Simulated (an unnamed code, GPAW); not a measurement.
# Geometry or basis: what sets the conductance of bicyclo[2.2.2]octane-1,4-dithiol between two Au chains

How well does bicyclo[2.2.2]octane-1,4-dithiol between two Au chains conduct once its atoms have relaxed, and how much do cheaper levels lose?

Method: unnamed-code plane waves; relaxation of the junction with the lead ends held; PAW set soft_1, in the first sound run; inputs show where later runs differ, in GPAW 26.7.0 and the unnamed code.

## Step 1: Set-up

The cell holds 34 atoms: 12 Au, 2 S, 12 H and 8 C. Cell: a = 11.386 Å, b = 12.183 Å, c = 37.382 Å, α = 90.0°, β = 90.0°, γ = 90.0°. Regions: left lead, 6 atoms (6 Au); channel, 22 atoms (2 S, 12 H and 8 C); right lead, 6 atoms (6 Au). Vacuum lies along a and b. The structure is stacked along c, and the current runs across the ab planes.

## Step 2: Relaxing the atoms

Transmission follows bond lengths closely, so the atoms between the held lead ends are relaxed first, from a slightly shaken start that lets symmetry break.

input.yaml

```yaml
crystal:
  lattice:
    - [11.3858505943, 0.0, 0.0]
    - [0.0, 12.1832898042, 0.0]
    - [0.0, 0.0, 37.3823468769]
  atoms:
    - { symbol: Au, position: [0.5, 0.5, 0.0347757728] }
    - { symbol: Au, position: [0.5, 0.5, 0.1043273183] }
    - { symbol: Au, position: [0.5, 0.5, 0.1738788638] }
    - { symbol: Au, position: [0.5, 0.5, 0.2434304093] }
    - { symbol: Au, position: [0.4998948045, 0.4969029628, 0.3150476543] }
    - { symbol: Au, position: [0.501269465, 0.5015846622, 0.3823666354] }
    - { symbol: S, position: [0.3804171677, 0.5896961884, 0.4249161082] }
    - { symbol: H, position: [0.6270900092, 0.6096990013, 0.4480324884] }
    - { symbol: H, position: [0.5586153652, 0.7314693312, 0.4571875325] }
    - { symbol: H, position: [0.5240610543, 0.4253935234, 0.4623511054] }
    - { symbol: C, position: [0.5720502233, 0.6458901817, 0.4674862566] }
    - { symbol: C, position: [0.4504486579, 0.5872323796, 0.4694463134] }
    - { symbol: C, position: [0.4710721956, 0.471839691, 0.4823301718] }
    - { symbol: H, position: [0.388699309, 0.4235443058, 0.4832063441] }
    - { symbol: H, position: [0.357630724, 0.731593786, 0.4882573824] }
    - { symbol: C, position: [0.3710466238, 0.6468018622, 0.4955588743] }
    - { symbol: H, position: [0.2825931723, 0.6072927003, 0.4983640489] }
    - { symbol: H, position: [0.7093490321, 0.6069582304, 0.5021063952] }
    - { symbol: C, position: [0.6273903624, 0.6498028518, 0.503339567] }
    - { symbol: H, position: [0.646860606, 0.7350757473, 0.5124809538] }
    - { symbol: H, position: [0.6106227111, 0.4290173452, 0.5167300733] }
    - { symbol: C, position: [0.5306086541, 0.467460402, 0.5179659935] }
    - { symbol: C, position: [0.5505793203, 0.5851842779, 0.5317272219] }
    - { symbol: C, position: [0.4347476907, 0.6445569925, 0.5328449044] }
    - { symbol: H, position: [0.4754233561, 0.4237842295, 0.53799823] }
    - { symbol: H, position: [0.4414417601, 0.7290602383, 0.5400196856] }
    - { symbol: H, position: [0.3705424295, 0.6103240649, 0.5516543319] }
    - { symbol: S, position: [0.6228468283, 0.5848649341, 0.5757219628] }
    - { symbol: Au, position: [0.499386787, 0.4996058553, 0.6171468195] }
    - { symbol: Au, position: [0.4981480192, 0.4996690877, 0.686098135] }
    - { symbol: Au, position: [0.5, 0.5, 0.7565695907] }
    - { symbol: Au, position: [0.5, 0.5, 0.8261211362] }
    - { symbol: Au, position: [0.5, 0.5, 0.8956726817] }
    - { symbol: Au, position: [0.5, 0.5, 0.9652242272] }
kpoints:
  mp_grid: { grid: [1, 1, 2] }
hamiltonian:
  xc: pbe
  pseudopotentials: { kind: paw, paw: { folder: soft_1 } }
scf:
  occupations: { method: fermi_dirac, width: 0.1 }
relax:
  f_tol: 0.03
  max_steps: 80
  constraints: [{ sites: [0, 1, 2, 3, 30, 31, 32, 33] }]
```

Started as:

```sh
$ dft run input.yaml --threads 4 --pin off --max-ram 8192MiB --backend cpu --events-out ev --progress --plain --runs-dir out
```

Numbers of over 12 decimals in the logs are rounded to 6 here.

The log of the run:

```text
Engine: dft, x86_64-unknown-linux-gnu
Pseudopotentials: kind: paw
Pseudopotential: Au, paw, valence charge 19, recommended cutoff 420 eV (normal), soft_1/Au.paw
Pseudopotential: S, paw, valence charge 6, recommended cutoff 420 eV (normal), soft_1/S.paw
Pseudopotential: H, paw, valence charge 1, recommended cutoff 420 eV (normal), soft_1/H.paw
Pseudopotential: C, paw, valence charge 4, recommended cutoff 420 eV (normal), soft_1/C.paw
Functional definition: PBE
  parameter kappa = 0.804
  parameter beta = 0.066725
  exchange = pbe_x(kappa = kappa, mu = beta*pi^2/3)
  correlation = pbe_c(beta = beta)
Crystal: 34 atoms, lattice volume = 5185.571 Å³
Basis set: ecut = 420 eV, 101343 PW (Γ), exchange–correlation on 160×180×500 points (8 copies of the dense FFT grid, shifted against one another)
Bands: 176, of which v1, the nominal top of the filled ones, is band 142 counted from 1 (141 counted from 0)
Symmetry: 1 space group operations
Space group: P1 (ITA 1), of the structure as read, at distance tolerance 1.7e-4 Å
k-points: 2
Non-local potential: Au, projectors of the file, l = 0: 3, l = 1: 2, l = 2: 2, l = 3: 1
Non-local potential: S, projectors of the file, l = 0: 2, l = 1: 2, l = 2: 1
Non-local potential: H, projectors of the file, l = 0: 2, l = 1: 1
Non-local potential: C, projectors of the file, l = 0: 2, l = 1: 2, l = 2: 1
PAW form: soft (Blöchl's): semilocal exchange-correlation on the pseudo side does not see the compensation charge
PAW one-centre angular grid: Au, 590 points (default); XC on 64 Gauss nodes
PAW one-centre angular grid: S, 110 points (default); XC on 64 Gauss nodes
PAW one-centre angular grid: H, 110 points (default); XC on 64 Gauss nodes
PAW one-centre angular grid: C, 110 points (default); XC on 64 Gauss nodes
Initial density: superposition of atomic densities (neutral atoms: chi_scale 0, normalization atom)
Initial wavefunctions: pseudopotential atomic-orbital guess
Functional: x = pbe(κ = 0.804, μ = 0.219515), c = pbe(β = 0.066725)
SCF iter   1: F=—  HF=-161814.953381 eV  |F-HF|=—  |Δ(HF+E_count)|=         —  Δρ=2.64e-2  dr2=4.93e1  ethr=3.10e-3  ⟨swp⟩=8.0  Hψ=1554  notcnv=0  defer=30
preconditioner: auto → LDOS  [metal: Δε(μ)=0.178 eV  Ē_g=7.556 eV  σ=0.100 eV  W_gap=0.39  n_scr=412 (ndim 8)  ℏωp=6.9 eV  f_vac=0.822  D(μ)=19.61/eV (n_scr^D=56)  β→1.0]
SCF iter   2: F=—  HF=-161816.252932 eV  |F-HF|=—  |Δ(HF+E_count)|=    1.30e0  Δρ=2.76e-2  dr2=1.44e2  ethr=3.10e-3  ⟨swp⟩=6.5  Hψ=875  notcnv=0  defer=41  recentre
SCF iter   3: F=—  HF=-161802.724841 eV  |F-HF|=—  |Δ(HF+E_count)|=    1.35e1  Δρ=8.70e-3  dr2=8.42e0  ethr=3.10e-3  ⟨swp⟩=4.0  Hψ=829  notcnv=0  defer=44
SCF iter   4: F=—  HF=-161801.317129 eV  |F-HF|=—  |Δ(HF+E_count)|=    1.41e0  Δρ=3.61e-3  dr2=2.19e0  ethr=2.96e-3  ⟨swp⟩=3.0  Hψ=610  notcnv=0  defer=45
SCF iter   5: F=—  HF=-161800.838102 eV  |F-HF|=—  |Δ(HF+E_count)|=   4.79e-1  Δρ=1.42e-3  dr2=5.54e-1  ethr=7.71e-4  ⟨swp⟩=3.0  Hψ=610  notcnv=0  defer=45
SCF iter   6: F=—  HF=-161800.725939 eV  |F-HF|=—  |Δ(HF+E_count)|=   1.12e-1  Δρ=1.04e-3  dr2=1.92e-1  ethr=1.95e-4  ⟨swp⟩=3.0  Hψ=612  notcnv=0  defer=43
SCF iter   7: F=—  HF=-161800.697768 eV  |F-HF|=—  |Δ(HF+E_count)|=   2.82e-2  Δρ=5.96e-4  dr2=6.65e-2  ethr=6.75e-5  ⟨swp⟩=2.0  Hψ=503  notcnv=0  defer=43
SCF iter   8: F=—  HF=-161800.698177 eV  |F-HF|=—  |Δ(HF+E_count)|=   4.09e-4  Δρ=2.89e-4  dr2=1.33e-2  ethr=2.34e-5  ⟨swp⟩=2.5  Hψ=514  notcnv=0  defer=43
SCF iter   9: F=—  HF=-161800.694940 eV  |F-HF|=—  |Δ(HF+E_count)|=   3.24e-3  Δρ=1.41e-4  dr2=2.58e-3  ethr=4.67e-6  ⟨swp⟩=2.0  Hψ=489  notcnv=0  defer=43
SCF iter  10: F=—  HF=-161800.694865 eV  |F-HF|=—  |Δ(HF+E_count)|=   7.55e-5  Δρ=6.10e-5  dr2=5.22e-4  ethr=9.08e-7  ⟨swp⟩=2.0  Hψ=491  notcnv=0  defer=43
SCF iter  11: F=—  HF=-161800.695004 eV  |F-HF|=—  |Δ(HF+E_count)|=   1.39e-4  Δρ=2.52e-5  dr2=7.70e-5  ethr=1.84e-7  ⟨swp⟩=2.5  Hψ=480  notcnv=0  defer=43
SCF iter  12: F=-161800.695028 eV  HF=-161800.695019 eV  |F-HF|=8.78e-6  |Δ(HF+E_count)|=   1.48e-5  Δρ=1.04e-5  dr2=9.36e-6  ethr=7.92e-9  ⟨swp⟩=5.0  Hψ=1284  notcnv=0
SCF 1 converged in 12 iterations: F = -161800.695028 eV  dr2 = 9.36e-6
  greatest PAW one-centre occupation: 1.000 electrons in one spin orbital (limit 2), on the Au atom at site 28 (counted from 0), in its partial waves of l = 0
relax step   1: F+E_penalty+E_count = -161800.69502764 eV  Δ(F+E_penalty+E_count) = +0.000e0 eV  max|allowed force component| = 2.427e0 eV/Å  Δτ_max = 0.0000 Å  (12 SCF iters, dr2 threshold 2.25e-5 eV, accepted)
Initial density: handed on by an earlier stage of this run
Initial wavefunctions: those handed on with the density
iter 1 solved again at ethr=2.04e-4 eV; its pass at ethr=3.10e-3 eV (dr2=5.79e-1 eV) is discarded
SCF iter   1: F=—  HF=-161801.472365 eV  |F-HF|=—  |Δ(HF+E_count)|=         —  Δρ=3.37e-3  dr2=5.20e-1  ethr=2.04e-4  ⟨swp⟩=1.5  Hψ=1212  notcnv=0  defer=43
preconditioner: auto → LDOS  [insulator: Δε(μ)=0.430 eV  Ē_g=7.911 eV  σ=0.100 eV  W_gap=0.59  n_scr=412 (ndim 8)  ℏωp=7.1 eV  f_vac=0.834  D(μ)=16.32/eV (n_scr^D=36)  ε∞_Penn≈1.8  β→1.0]
SCF iter   2: F=—  HF=-161801.472820 eV  |F-HF|=—  |Δ(HF+E_count)|=   4.55e-4  Δρ=1.85e-3  dr2=3.10e-1  ethr=1.83e-4  ⟨swp⟩=3.0  Hψ=594  notcnv=0  defer=43
SCF iter   3: F=—  HF=-161801.394949 eV  |F-HF|=—  |Δ(HF+E_count)|=   7.79e-2  Δρ=5.36e-4  dr2=3.40e-2  ethr=1.09e-4  ⟨swp⟩=2.0  Hψ=562  notcnv=0  defer=43
SCF iter   4: F=—  HF=-161801.388847 eV  |F-HF|=—  |Δ(HF+E_count)|=   6.10e-3  Δρ=2.11e-4  dr2=3.96e-3  ethr=1.20e-5  ⟨swp⟩=2.0  Hψ=635  notcnv=0  defer=43
SCF iter   5: F=—  HF=-161801.388930 eV  |F-HF|=—  |Δ(HF+E_count)|=   8.26e-5  Δρ=1.25e-4  dr2=1.60e-3  ethr=1.39e-6  ⟨swp⟩=2.0  Hψ=469  notcnv=0  defer=43
SCF iter   6: F=—  HF=-161801.389246 eV  |F-HF|=—  |Δ(HF+E_count)|=   3.16e-4  Δρ=8.33e-5  dr2=7.19e-4  ethr=5.65e-7  ⟨swp⟩=2.0  Hψ=444  notcnv=0  defer=43
SCF iter   7: F=—  HF=-161801.389368 eV  |F-HF|=—  |Δ(HF+E_count)|=   1.22e-4  Δρ=2.78e-5  dr2=9.32e-5  ethr=2.53e-7  ⟨swp⟩=2.0  Hψ=543  notcnv=0  defer=43
SCF iter   8: F=-161801.389384 eV  HF=-161801.389375 eV  |F-HF|=8.84e-6  |Δ(HF+E_count)|=   6.78e-6  Δρ=1.00e-5  dr2=1.16e-5  ethr=3.28e-8  ⟨swp⟩=4.0  Hψ=1088  notcnv=0
SCF 2 converged in 8 iterations: F = -161801.389384 eV  dr2 = 1.16e-5
  greatest PAW one-centre occupation: 1.000 electrons in one spin orbital (limit 2), on the Au atom at site 5 (counted from 0), in its partial waves of l = 0
relax step   2: F+E_penalty+E_count = -161801.38938353 eV  Δ(F+E_penalty+E_count) = -6.944e-1 eV  max|allowed force component| = 1.104e0 eV/Å  Δτ_max = 0.1948 Å  (8 SCF iters, dr2 threshold 1.00e-4 eV, accepted)
[...]
relax step  16: F+E_penalty+E_count = -161802.07558135 eV  Δ(F+E_penalty+E_count) = -1.092e-3 eV  max|allowed force component| = 4.435e-2 eV/Å  Δτ_max = 0.0569 Å  (8 SCF iters, dr2 threshold 1.38e-6 eV, accepted)
relax step  17: F+E_penalty+E_count = -161802.07657641 eV  Δ(F+E_penalty+E_count) = -9.951e-4 eV  max|allowed force component| = 3.628e-2 eV/Å  Δτ_max = 0.0403 Å  (6 SCF iters, dr2 threshold 1.97e-6 eV, accepted)
relax step  18: F+E_penalty+E_count = -161802.07790437 eV  Δ(F+E_penalty+E_count) = -1.328e-3 eV  max|allowed force component| = 2.345e-2 eV/Å  Δτ_max = 0.0650 Å  (9 SCF iters, accepted)
relax step  19: F+E_penalty+E_count = -161802.07917047 eV  Δ(F+E_penalty+E_count) = -1.266e-3 eV  max|allowed force component| = 3.199e-2 eV/Å  Δτ_max = 0.0923 Å  (11 SCF iters, accepted)
relax step  20: F+E_penalty+E_count = -161802.08015049 eV  Δ(F+E_penalty+E_count) = -9.800e-4 eV  max|allowed force component| = 2.682e-2 eV/Å  Δτ_max = 0.0990 Å  (11 SCF iters, accepted)
SCF iter   1: F=—  HF=-161802.095015 eV  |F-HF|=—  |Δ(HF+E_count)|=         —  Δρ=1.57e-3  dr2=6.84e-2  ethr=2.56e-4  ⟨swp⟩=3.0  Hψ=777  notcnv=0  defer=43
preconditioner: auto → LDOS  [metal: Δε(μ)=0.390 eV  Ē_g=7.914 eV  σ=0.100 eV  W_gap=0.48  n_scr=412 (ndim 8)  ℏωp=7.1 eV  f_vac=0.833  D(μ)=15.05/eV (n_scr^D=32)  β→1.0]
SCF iter   2: F=—  HF=-161802.092076 eV  |F-HF|=—  |Δ(HF+E_count)|=   2.94e-3  Δρ=5.98e-4  dr2=3.68e-2  ethr=2.41e-5  ⟨swp⟩=3.0  Hψ=729  notcnv=0  defer=43
SCF iter   3: F=—  HF=-161802.081633 eV  |F-HF|=—  |Δ(HF+E_count)|=   1.04e-2  Δρ=2.02e-4  dr2=4.92e-3  ethr=1.29e-5  ⟨swp⟩=3.0  Hψ=571  notcnv=0  defer=43
SCF iter   4: F=—  HF=-161802.080423 eV  |F-HF|=—  |Δ(HF+E_count)|=   1.21e-3  Δρ=4.72e-5  dr2=1.00e-4  ethr=1.73e-6  ⟨swp⟩=2.0  Hψ=561  notcnv=0  defer=43
SCF iter   5: F=—  HF=-161802.080240 eV  |F-HF|=—  |Δ(HF+E_count)|=   1.83e-4  Δρ=1.19e-5  dr2=7.33e-6  ethr=3.52e-8  ⟨swp⟩=3.0  Hψ=566  notcnv=0  defer=43
SCF iter   6: F=—  HF=-161802.080246 eV  |F-HF|=—  |Δ(HF+E_count)|=   6.26e-6  Δρ=4.01e-6  dr2=1.26e-6  ethr=2.58e-9  ⟨swp⟩=2.0  Hψ=494  notcnv=0  defer=43
SCF iter   7: F=—  HF=-161802.080249 eV  |F-HF|=—  |Δ(HF+E_count)|=   2.49e-6  Δρ=1.90e-6  dr2=3.40e-7  ethr=4.44e-10  ⟨swp⟩=2.0  Hψ=464  notcnv=0  defer=43
SCF iter   8: F=-161802.080250 eV  HF=-161802.080250 eV  |F-HF|=3.89e-7  |Δ(HF+E_count)|=   7.89e-7  Δρ=1.00e-6  dr2=9.98e-8  ethr=3.52e-11  ⟨swp⟩=5.0  Hψ=1289  notcnv=0
SCF 21 converged in 8 iterations: F = -161802.080250 eV  dr2 = 9.98e-8
relax step  21: F+E_penalty+E_count = -161802.08024994 eV  Δ(F+E_penalty+E_count) = -9.945e-5 eV  max|allowed force component| = 2.020e-2 eV/Å  Δτ_max = 0.0477 Å  (8 SCF iters, accepted)
SCF converged after 8 iterations
Free energy (F): -161802.080250 eV
Harris-Foulkes:  -161802.080250 eV  (|F-HF|=3.89e-7)
Internal energy: -161801.561179 eV  (E = F + TS)
E sigma→0 (E₀):  -161801.820714 eV
Entropy (-TS):   -0.519071 eV (-15.267 meV/atom)
Fermi energy:    -4.748522 eV
--- Per-component energies (eV) ---
  E_band       = -8356.010501
  E_kinetic    = 8026.763152
  E_local      = -99399.572003  (includes V_loc(G=0)·N_el)
  E_nonlocal   = 1442.357779
  E_hartree    = 45158.940959
  E_xc         = -3221.368910
  E_vxc        = -3868.931219  (∫ρ·V_xc dr)
  E_paw        = -118817.812783  (= ΣΔE_a)
  E_vpaw       = -4874.507334  (= ΣTr[D̂ρ^β])
  E_aug_tail   = 0.006745  (compensation charges beyond the density's cutoff)
  E_ewald      = 5009.123883
  E_smearing   = -0.519071  (= −TS)
  E_closure    = 0.000000  (closes the sum)
  Σ components = -161802.080250   (vs F -161802.080250, Δ=0.00e0)
--- Forces (eV/Å), atoms counted from 1 ---
  atom   1  Au    -0.00366811    -0.02457738     0.06482081
  atom   2  Au     0.00003039    -0.01640716    -0.09149228
  atom   3  Au     0.03110737     0.15604927     0.10772413
  atom   4  Au    -0.03367666    -0.11180940     0.29433269
  atom   5  Au    -0.00657553    -0.01422189     0.00338173
  atom   6  Au    -0.00101352     0.01484474     0.00657776
  atom   7  S      0.00318965    -0.00148452    -0.01356790
  atom   8  H     -0.00145963     0.00396945    -0.00038571
  atom   9  H     -0.00298622    -0.00204040    -0.00094083
  atom  10  H     -0.00289104    -0.00195150    -0.00055518
  atom  11  C      0.01460502    -0.00000073     0.01992042
  atom  12  C     -0.00492088    -0.00033405    -0.00935283
  atom  13  C      0.01374053    -0.00151215     0.01618680
  atom  14  H     -0.00393370     0.00183872    -0.00311350
  atom  15  H     -0.00270902    -0.00187559    -0.00028296
  atom  16  C      0.00565123     0.00059648     0.00672134
  atom  17  H      0.00330393    -0.00090035    -0.00248230
  atom  18  H     -0.00236486    -0.00049988     0.00404692
  atom  19  C     -0.01052506     0.00249704    -0.01982720
  atom  20  H      0.00366848    -0.00304499     0.00034574
  atom  21  H      0.00477612     0.00106258     0.00328909
  atom  22  C     -0.01285530    -0.00145468    -0.01424734
  atom  23  C     -0.00695118     0.00136547     0.01474370
  atom  24  C     -0.00666913    -0.00413721    -0.00996080
  atom  25  H      0.00297108    -0.00230983     0.00101389
  atom  26  H      0.00204072    -0.00039878    -0.00060937
  atom  27  H     -0.00000867     0.00468160    -0.00112971
  atom  28  S      0.02020233     0.00171751     0.01580412
  atom  29  Au    -0.01836952     0.00624542    -0.01777794
  atom  30  Au     0.00613273    -0.00239371    -0.00923191
  atom  31  Au     0.03956317    -0.11784366    -0.28338732
  atom  32  Au    -0.03326154     0.15486174    -0.10765738
  atom  33  Au    -0.00020217    -0.01622119     0.09210349
  atom  34  Au     0.00402510    -0.02433449    -0.06499165
  max |Σ_I F_I| component: 3.39e-5 eV/Å
--- Relaxed structure (21 steps of the walk, 21 accepted, 0 SCFs on fresh bases) ---
  F+E_penalty+E_count = -161802.08024994 eV   max|allowed force component| = 2.020e-2 eV/Å
  atoms:
    - { symbol: Au, position: [0.500000, 0.500000, 0.0347757728] }
    - { symbol: Au, position: [0.500000, 0.500000, 0.1043273183] }
    - { symbol: Au, position: [0.500000, 0.500000, 0.1738788638] }
    - { symbol: Au, position: [0.500000, 0.500000, 0.243430] }
    - { symbol: Au, position: [0.515935, 0.584771, 0.307624] }
    - { symbol: Au, position: [0.460729, 0.518903, 0.371781] }
    - { symbol: S, position: [0.369926, 0.539355, 0.425140] }
    - { symbol: H, position: [0.629199, 0.557497, 0.447287] }
    - { symbol: H, position: [0.557938, 0.682494, 0.457492] }
    - { symbol: H, position: [0.532592, 0.377331, 0.461940] }
    - { symbol: C, position: [0.571196, 0.597850, 0.466737] }
    - { symbol: C, position: [0.453065, 0.537736, 0.467966] }
    - { symbol: C, position: [0.473158, 0.419015, 0.480672] }
    - { symbol: H, position: [0.389702, 0.373848, 0.480319] }
    - { symbol: H, position: [0.355166, 0.680905, 0.485560] }
    - { symbol: C, position: [0.371373, 0.596842, 0.494927] }
    - { symbol: H, position: [0.285876, 0.555080, 0.495668] }
    - { symbol: H, position: [0.713307, 0.555327, 0.504190] }
    - { symbol: C, position: [0.627776, 0.597030, 0.504883] }
    - { symbol: H, position: [0.643883, 0.681246, 0.514119] }
    - { symbol: H, position: [0.609712, 0.374246, 0.519829] }
    - { symbol: C, position: [0.526202, 0.419314, 0.519409] }
    - { symbol: C, position: [0.546148, 0.538222, 0.531925] }
    - { symbol: C, position: [0.427916, 0.598241, 0.533061] }
    - { symbol: H, position: [0.466810, 0.377837, 0.538201] }
    - { symbol: H, position: [0.441097, 0.683003, 0.542197] }
    - { symbol: H, position: [0.370004, 0.558071, 0.552576] }
    - { symbol: S, position: [0.629330, 0.541026, 0.574733] }
    - { symbol: Au, position: [0.540122, 0.519470, 0.628288] }
    - { symbol: Au, position: [0.482427, 0.583911, 0.692352] }
    - { symbol: Au, position: [0.500000, 0.500000, 0.7565695907] }
    - { symbol: Au, position: [0.500000, 0.500000, 0.826121] }
    - { symbol: Au, position: [0.500000, 0.500000, 0.895673] }
    - { symbol: Au, position: [0.500000, 0.500000, 0.9652242272] }
```

The job ended after 5.8 min (4 threads of Intel Xeon 6975P-C (Granite Rapids), shared host; peak memory 5.4 GiB).

The steps of the relaxation:

| step | energy less that of the first step (eV) | largest force component (eV/Å) |
| --- | --- | --- |
| 1 | 0.0000 | 2.4274 |
| 2 | -0.6944 | 1.1041 |
| 3 | -0.8903 | 0.3546 |
| 4 | -1.0060 | 0.1588 |
| 5 | -1.1114 | 0.1403 |
| 6 | -1.2002 | 0.1253 |
| 7 | -1.2749 | 0.1169 |
| 8 | -1.3264 | 0.1467 |
| 9 | -1.3537 | 0.1086 |
| 10 | -1.3674 | 0.0430 |
| 11 | -1.3717 | 0.0817 |
| 12 | -1.3737 | 0.0691 |
| 13 | -1.3771 | 0.0205 |
| 14 | -1.3771 | 0.0205 |
| 15 | -1.3795 | 0.0372 |
| 16 | -1.3806 | 0.0444 |
| 17 | -1.3815 | 0.0363 |
| 18 | -1.3829 | 0.0235 |
| 19 | -1.3841 | 0.0320 |
| 20 | -1.3851 | 0.0268 |
| 21 | -1.3852 | 0.0202 |

The atoms that moved most (Å):

| atom | dx | dy | dz | length |
| --- | --- | --- | --- | --- |
| Au5 | 0.183 | 1.071 | -0.278 | 1.121 |
| Au30 | -0.179 | 1.026 | 0.234 | 1.068 |
| H21 | -0.010 | -0.667 | 0.116 | 0.677 |
| Au29 | 0.464 | 0.242 | 0.416 | 0.669 |
| H20 | -0.034 | -0.656 | 0.061 | 0.660 |
| C13 | 0.024 | -0.644 | -0.062 | 0.647 |
| C19 | 0.004 | -0.643 | 0.058 | 0.646 |
| H17 | 0.037 | -0.636 | -0.101 | 0.645 |

Numbers from this step:

* free energy: -161802.0802 eV
* smearing term TS: 0.5191 eV
* symmetry operations: 1

The relaxation lowered the energy of the cell by 1.39 eV.

[end of part 1 of 5]

[Logs are printed without paths, hosts, clocks, repeated set-up lines and the standing remarks that a program may print on its own settings, such as how far it seeks lower states.]

[Hosts, paths, dates, database ids (printed as entryN), source tags and the programs' standing remarks are cut or masked in the printed files.]
